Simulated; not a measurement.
# La8Te3Se5 (Te on 38 % of the Se sites, one arrangement): spectral function in the small cell's zone, part 3 of 4

Aim: the bands of La8Te3Se5 (Te on 38 % of the Se sites, one arrangement) unfolded onto the small cell's zone, to see what the second element does to them.

DFT, PBEsol+U, plane-wave PAW, default files, scalar-relativistic (the session's first sound run).

So far: Set-up; Relaxing the atoms; Unfolding onto the small cell.

The structure was built from a prototype and need not be the compound's stable phase.

## 3. Unfolding onto the small cell (continued)

Shapes are the site's partial DOS without matrix elements, which overweights lines from ligand s bands. Table of intensity by emission energy less the core level's binding energy, zero at the Fermi level; read off at these points; values in % of the unpolarised maximum:

```
emission energy less the core level's binding energy (eV)  Se K-beta valence  Se L3-N1
                                                   -19.50               2.03      4.73
                                                   -19.00               2.52      6.86
                                                   -18.50               3.14      10.2
                                                   -18.00               3.71      13.1
                                                   -17.50               3.96      12.5
                                                   -17.00               3.74      10.9
                                                   -16.50               3.28      10.8
                                                   -16.00               2.87      12.9
                                                   -15.50               2.60      17.6
                                                   -15.00               2.46      27.1
                                                   -14.50               2.44      46.3
                                                   -14.00               2.49      79.3
                                                   -13.58               2.59      99.7
                                                   -13.50               2.61      99.6
                                                   -13.00               2.80      74.9
                                                   -12.50               3.05      43.6
                                                   -12.00               3.37      26.0
                                                   -11.50               3.77      16.9
                                                   -11.00               4.27      11.4
                                                   -10.50               4.91      8.06
                                                   -10.00               5.72      6.00
                                                    -9.50               6.78      4.64
                                                    -9.00               8.19      3.71
                                                    -8.50               10.1      3.04
                                                    -8.00               12.7      2.55
                                                    -7.50               16.5      2.18
                                                    -7.00               22.2      1.91
                                                    -6.50               30.8      1.72
                                                    -6.00               43.9      1.64
                                                    -5.50               62.2      1.71
                                                    -5.00               82.7      1.89
                                                    -4.50               97.5      2.07
                                                    -4.28               99.9      2.18
                                                    -4.00               98.2      2.35
                                                    -3.50               85.0      2.36
                                                    -3.00               65.8      1.72
                                                    -2.50               47.7      1.16
                                                    -2.00               34.0     0.906
                                                    -1.50               25.0     0.816
                                                    -1.00               19.3     0.818
                                                    -0.50               15.2     0.875
                                                     0.00               12.1     0.761
                                                     0.50               9.57     0.565
                                                     1.00               7.67     0.465
```

Sums over each group's atoms; left-over states aren't shared out by site. Site centres, by row:

```
group  element  shell  occupied states  centre of occupied part (eV)  centre up to the window's top (eV)
  La1       La     6s            2.606                        -8.312                              -5.969
  La1       La     5p            33.99                        -17.57                              -17.57
  La1       La     6p            1.866                        -8.995                              -8.846
  La1       La     5d            14.41                        -3.924                              -1.292
  La1       La     4f           0.5339                        -3.745                             -0.3624
  La2       La     6s           0.8833                        -8.316                              -6.339
  La2       La     5p            11.28                        -17.47                              -17.47
  La2       La     6p           0.6712                         -8.94                              -8.812
  La2       La     5d            4.967                        -3.885                               -1.43
  La2       La     4f           0.1811                        -3.735                             -0.4396
  Se9       Se     4s            4.896                        -13.88                              -13.36
  Se9       Se     4p            13.11                        -4.737                              -4.453
 Se10       Se     4s            1.677                         -13.6                               -12.9
 Se10       Se     4p            4.484                        -4.319                              -4.056
 Te13       Te     5s            4.857                        -11.72                              -11.28
 Te13       Te     5p            13.08                        -3.927                              -3.695
 Se15       Se     4s            1.686                        -13.55                              -12.83
 Se15       Se     4p            4.508                        -4.239                              -3.975
```

Recipe: projected DOS times atomic cross section and asymmetry factor (linear light, 0° from the polarisation), occupied states only, Fermi edge at 300 K, a Lorentzian width of 0.1 eV growing by 0.05 eV per eV of binding energy, and a resolution of 0.1 eV. Curves are cut 10 eV under the photon energy, above any shell that the free atom's threshold puts out of reach, or at the lower edge of the window: 11.2 eV at 21.2 eV, 19.9 eV at 150 eV, 19.9 eV at 1486.7 eV and 19.9 eV at 8047.8 eV. Matrix elements of the solid and inelastic losses aren't modelled, nor non-dipole terms, which matter above 3 keV.

Share of each shell in the spectrum's area (%), by photon energy:

```
shell  21.2 eV  150 eV  1486.7 eV  8047.8 eV
La 5p      0.0    36.8       58.7       66.0
La 5d     37.6     1.8        9.2        2.3
La 4f      0.2    12.1        0.4        0.0
Se 4s      0.0    18.5        8.2       11.9
Se 4p     43.9    17.6       12.3        5.0
Te 5s      0.0     7.2        3.8        7.0
Te 5p     18.2     4.7        6.9        6.6
```

States with weight above 0.08 nearest the zero at Γ of the zone, within the window kept, -5.7 to 2.2 eV (levels that the program groups as degenerate share a row):

```
E (eV)  weight, total
 -4.59           0.21
 -2.98           0.12
 -2.51           0.90
 -2.30           1.57
 -0.21           1.87
 -0.07           0.92
  0.67           1.85
  0.92           0.83
  2.01           0.14
```

States with weight above 0.08 nearest the zero at X of the zone, within the window kept, -5.7 to 2.2 eV (levels that the program groups as degenerate share a row):

```
E (eV)  weight, total
 -3.84           0.31
 -3.03           0.31
 -2.98           0.59
 -2.85           0.58
 -2.75           0.29
 -1.92           0.64
 -1.91           0.31
  1.64           0.30
  1.78           0.60
  2.00           0.10
```

States with weight above 0.08 nearest the zero at U of the zone, within the window kept, -5.7 to 2.2 eV (levels that the program groups as degenerate share a row):

```
E (eV)  weight, total
 -4.45           0.09
 -4.38           0.58
 -4.15           0.17
 -4.04           0.14
 -3.97           0.24
 -3.84           0.09
 -3.81           0.79
 -3.59           0.60
 -0.51           0.84
  1.18           0.13
```

States with weight above 0.08 nearest the zero at K of the zone, within the window kept, -5.7 to 2.2 eV (levels that the program groups as degenerate share a row):

```
E (eV)  weight, total
 -4.45           0.09
 -4.38           0.58
 -4.15           0.17
 -4.04           0.14
 -3.97           0.24
 -3.84           0.09
 -3.81           0.79
 -3.59           0.60
 -0.51           0.84
  1.18           0.13
```

The largest force component on a free atom is 0.007 eV/Å, so the atoms are at rest for these settings too. At the Fermi level the DOS is 7.62 states/eV a cell, and on the broadened curves La 5d holds 83 % of the total there.

Cost of the run (SCF, states at listed k-points and DOS, PBEsol+U, La8Te3Se5, 16 atoms, k-mesh 4×4×4, cutoff 420 eV): 78 s of wall time on 4 threads of Arm Neoverse V2, shared host.

[end of part 3 of 4]

[Logs are printed without paths, hosts, clocks, repeated set-up lines and the standing remarks that a program may print on its own settings, such as how far it seeks lower states.]

[Hosts, paths, dates, database ids (printed as entryN), source tags and the programs' standing remarks are cut or masked in the printed files.]

[Maps of the electrostatic potential energy from the program leave out the sawtooth potential of an applied field or a dipole correction, so their vacuum need not be flat; work functions include it.]
